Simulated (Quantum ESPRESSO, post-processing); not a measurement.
# 1T-HfS2, 1 layer, rectangular cell: a series in strain along the second axis, part 2 of 2

Aim: how the results for 1T-HfS2, 1 layer, rectangular cell change with strain along the second axis.

Quantum ESPRESSO 7.5; plane-wave DFT, PBE, GBRV ultrasoft pseudopotentials.

So far. Step 9 (Relaxation with pw.x, 3 %): The relaxation lowers the energy by 3 meV an atom.

### Step 10. SCF with pw.x, 3 %

m7.scf.in reads:

```
&control
  prefix = 'm7.scf'
  outdir = './out'
  pseudo_dir = './pseudo'
  calculation = 'scf'
  tprnfor = .true.
/
&system
  ibrav = 0
  nat = 6
  ntyp = 2
  ecutwfc = 40
  ecutrho = 200
  occupations = 'smearing'
  smearing = 'fd'
  degauss = 0.002
  nbnd = 28
/
&electrons
  conv_thr = 1e-09
  mixing_beta = 0.4
  electron_maxstep = 120
  mixing_mode = 'plain'
/
ATOMIC_SPECIES
  S   32.0600  s_pbe_v1.4.uspp.F.UPF
  Hf  178.4900  hf_pbe_v1.uspp.F.UPF
CELL_PARAMETERS angstrom
  3.65470642900000 0.00000000000000 0.00000000000000
  0.00000000000000 6.51738131525000 0.00000000000000
  0.00000000000000 0.00000000000000 18.21215919100000
ATOMIC_POSITIONS crystal
  S   0.500000000000 0.168283722700 0.422171839400
  S   0.000000000000 0.668283710600 0.422171836600
  Hf  0.000000000000 0.000000000000 0.500000000000
  Hf  0.500000000000 0.500000000000 0.500000000000
  S   0.000000000000 0.331716289300 0.577828163400
  S   0.500000000000 0.831716277200 0.577828160600
K_POINTS automatic
  8 4 1 0 0 0
```

The run is started by

```sh
OMP_NUM_THREADS=1 mpirun -n 4 pw.x -nk 2 -in m7.scf.in > m7.scf.out
```

Elapsed: 61 s, on 4 MPI ranks of Arm Neoverse V1, shared host; peak memory 1.3 GiB; 4 min of CPU time.

This step gave:

```
free energy                          : -5646.6061 eV
Fermi energy                         : -1.576 eV
valence top, on the run's zero       : -2.241 eV
conduction bottom, on the run's zero : -0.8080 eV
gap by band count                    : 1.433 eV
```

### Step 11. Relaxing the ions, 4 %

m8.relax.in reads:

```
&control
  prefix = 'm8.relax'
  outdir = './out'
  pseudo_dir = './pseudo'
  nstep = 40
  forc_conv_thr = 0.0003
  calculation = 'relax'
  tstress = .true.
/
&system
  ibrav = 0
  nat = 6
  ntyp = 2
  ecutwfc = 50
  ecutrho = 250
  occupations = 'smearing'
  smearing = 'fd'
  degauss = 0.002
/
&electrons
  conv_thr = 1e-09
  mixing_beta = 0.4
  electron_maxstep = 120
  mixing_mode = 'plain'
/
&ions
/
ATOMIC_SPECIES
  S   32.0600  s_pbe_v1.4.uspp.F.UPF
  Hf  178.4900  hf_pbe_v1.uspp.F.UPF
CELL_PARAMETERS angstrom
  3.65470642900000 0.00000000000000 0.00000000000000
  0.00000000000000 6.58065686200000 0.00000000000000
  0.00000000000000 0.00000000000000 18.21215919100000
ATOMIC_POSITIONS crystal
  S   0.500000000000 0.166642535900 0.420767098700
  S   0.000000000000 0.666642506000 0.420767099700
  Hf  0.000000000000 0.000000000000 0.500000000000
  Hf  0.500000000000 0.500000000000 0.500000000000
  S   0.000000000000 0.333357493900 0.579232900300
  S   0.500000000000 0.833357464000 0.579232901300
K_POINTS automatic
  8 4 1 0 0 0
```

The run is started by

```sh
OMP_NUM_THREADS=1 mpirun -n 4 pw.x -nk 2 -in m8.relax.in > m8.relax.out
```

Elapsed: 9.4 min, on 4 MPI ranks; peak memory 1.8 GiB; 38 min of CPU time.

The steps of the relaxation:

```tsv
step	energy less that of the first step (eV)	largest force (eV/Å)
1	0.0000	0.3627
2	-0.0097	0.2876
3	-0.0178	0.2054
4	-0.0249	0.0853
5	-0.0263	0.0309
6	-0.0264	0.0263
7	-0.0265	0.0205
8	-0.0265	0.0118
9	-0.0266	0.0000
```

The atoms that moved most (Å):

```tsv
atom	dx	dy	dz	length
S2	0.000	0.015	0.034	0.037
S5	0.000	-0.015	-0.034	0.037
S6	0.000	-0.015	-0.034	0.037
S1	0.000	0.015	0.034	0.037
```

The relaxed structure:

```xyz
6
Lattice="3.6547 0.0000 0.0000 0.0000 6.5807 0.0000 0.0000 0.0000 18.2122" Properties=species:S:1:pos:R:3
S     1.8274    1.1115    7.6969
S     0.0000    4.4018    7.6969
Hf    0.0000    0.0000    9.1061
Hf    1.8274    3.2903    9.1061
S     0.0000    2.1789   10.5153
S     1.8274    5.4692   10.5153
```

The relaxation lowers the energy by 4 meV an atom.

Read from the output:

| Quantity | Value |
| --- | --- |
| free energy | -5646.5836 eV |
| Fermi energy | -1.557 eV |

### Step 12. SCF with pw.x, 4 %

m8.scf.in reads:

```
&control
  prefix = 'm8.scf'
  outdir = './out'
  pseudo_dir = './pseudo'
  calculation = 'scf'
  tprnfor = .true.
/
&system
  ibrav = 0
  nat = 6
  ntyp = 2
  ecutwfc = 40
  ecutrho = 200
  occupations = 'smearing'
  smearing = 'fd'
  degauss = 0.002
  nbnd = 28
/
&electrons
  conv_thr = 1e-09
  mixing_beta = 0.4
  electron_maxstep = 120
  mixing_mode = 'plain'
/
ATOMIC_SPECIES
  S   32.0600  s_pbe_v1.4.uspp.F.UPF
  Hf  178.4900  hf_pbe_v1.uspp.F.UPF
CELL_PARAMETERS angstrom
  3.65470642900000 0.00000000000000 0.00000000000000
  0.00000000000000 6.58065686200000 0.00000000000000
  0.00000000000000 0.00000000000000 18.21215919100000
ATOMIC_POSITIONS crystal
  S   0.500000000000 0.168898262200 0.422622957700
  S   0.000000000000 0.668898279400 0.422622954400
  Hf  0.000000000000 0.000000000000 0.500000000000
  Hf  0.500000000000 0.500000000000 0.500000000000
  S   0.000000000000 0.331101720500 0.577377045600
  S   0.500000000000 0.831101737700 0.577377042300
K_POINTS automatic
  8 4 1 0 0 0
```

The run is started by

```sh
OMP_NUM_THREADS=1 mpirun -n 4 pw.x -nk 2 -in m8.scf.in > m8.scf.out
```

Elapsed: 70 s, on 4 MPI ranks; peak memory 1.3 GiB; 4.6 min of CPU time.

Read from the output:

* free energy: -5646.5677 eV
* Fermi energy: -1.442 eV
* valence top, on the run's zero: -2.277 eV
* conduction bottom, on the run's zero: -0.8244 eV
* gap by band count: 1.453 eV

### Step 13. The series side by side

The series in one table, energies over the lowest:

```tsv
strain along the second axis	energy (eV)	gap along the path (eV)	upper vacuum level over the valence top of the mesh (eV)	lower vacuum level over that top (eV)
-4 %	0.0935	0.9628	6.169	6.169
-3 %	0.0512	1.067	6.241	6.241
-2 %	0.0217	1.166	6.312	6.312
-1 %	0.0050	1.263	6.381	6.381
0 %	0.0000	1.354	6.446	6.446
1 %	0.0067	1.385	6.457	6.457
2 %	0.0245	1.409	6.463	6.463
3 %	0.0530	1.433	6.468	6.468
4 %	0.0911	1.453	6.47	6.47
```

### Step 14. Worked from the printed numbers

A parabola through the energies within ±2 % has E = 57.69 eV × ε² +0.074 eV × ε; for the curvature, over A = 23.125 Å² this is 57.69 × 2/23.125 × 16.02 = 80 N/m.

### Step 15. What came out

- in-plane stiffness along the strain: 80 N/m
- gap along the path, at -4 % and at 4 %: 0.96, 1.45 eV
- upper vacuum level over the valence top of the mesh, at -4 % and at 4 %: 6.17, 6.47 eV
- lower vacuum level over that top, at -4 % and at 4 %: 6.17, 6.47 eV

In words: The series holds 9 members; in-plane stiffness along the strain: 80 N/m (PBE, GBRV ultrasoft). The energy is lowest near zero strain. From -4 % to 4 % the gap along the path rises from 0.96 to 1.45 eV. From -4 % to 4 % the upper vacuum level over the valence top of the mesh rises from 6.17 to 6.47 eV. From -4 % to 4 % the lower vacuum level over that top rises from 6.17 to 6.47 eV. Semilocal gaps are too small; the 1×1 cell can't ripple over many cells under compression as a free sheet would. No spin-orbit coupling.

[Logs are printed without paths, hosts, clocks, repeated set-up lines and the standing remarks that a program may print on its own settings, such as how far it seeks lower states.]

[Hosts, paths, dates, database ids (printed as entryN), source tags and the programs' standing remarks are cut or masked in the printed files.]

[Maps of the electrostatic potential energy from the unnamed code leave out the sawtooth potential of an applied field or a dipole correction, so their vacuum need not be flat; planar profiles and work functions include it.]
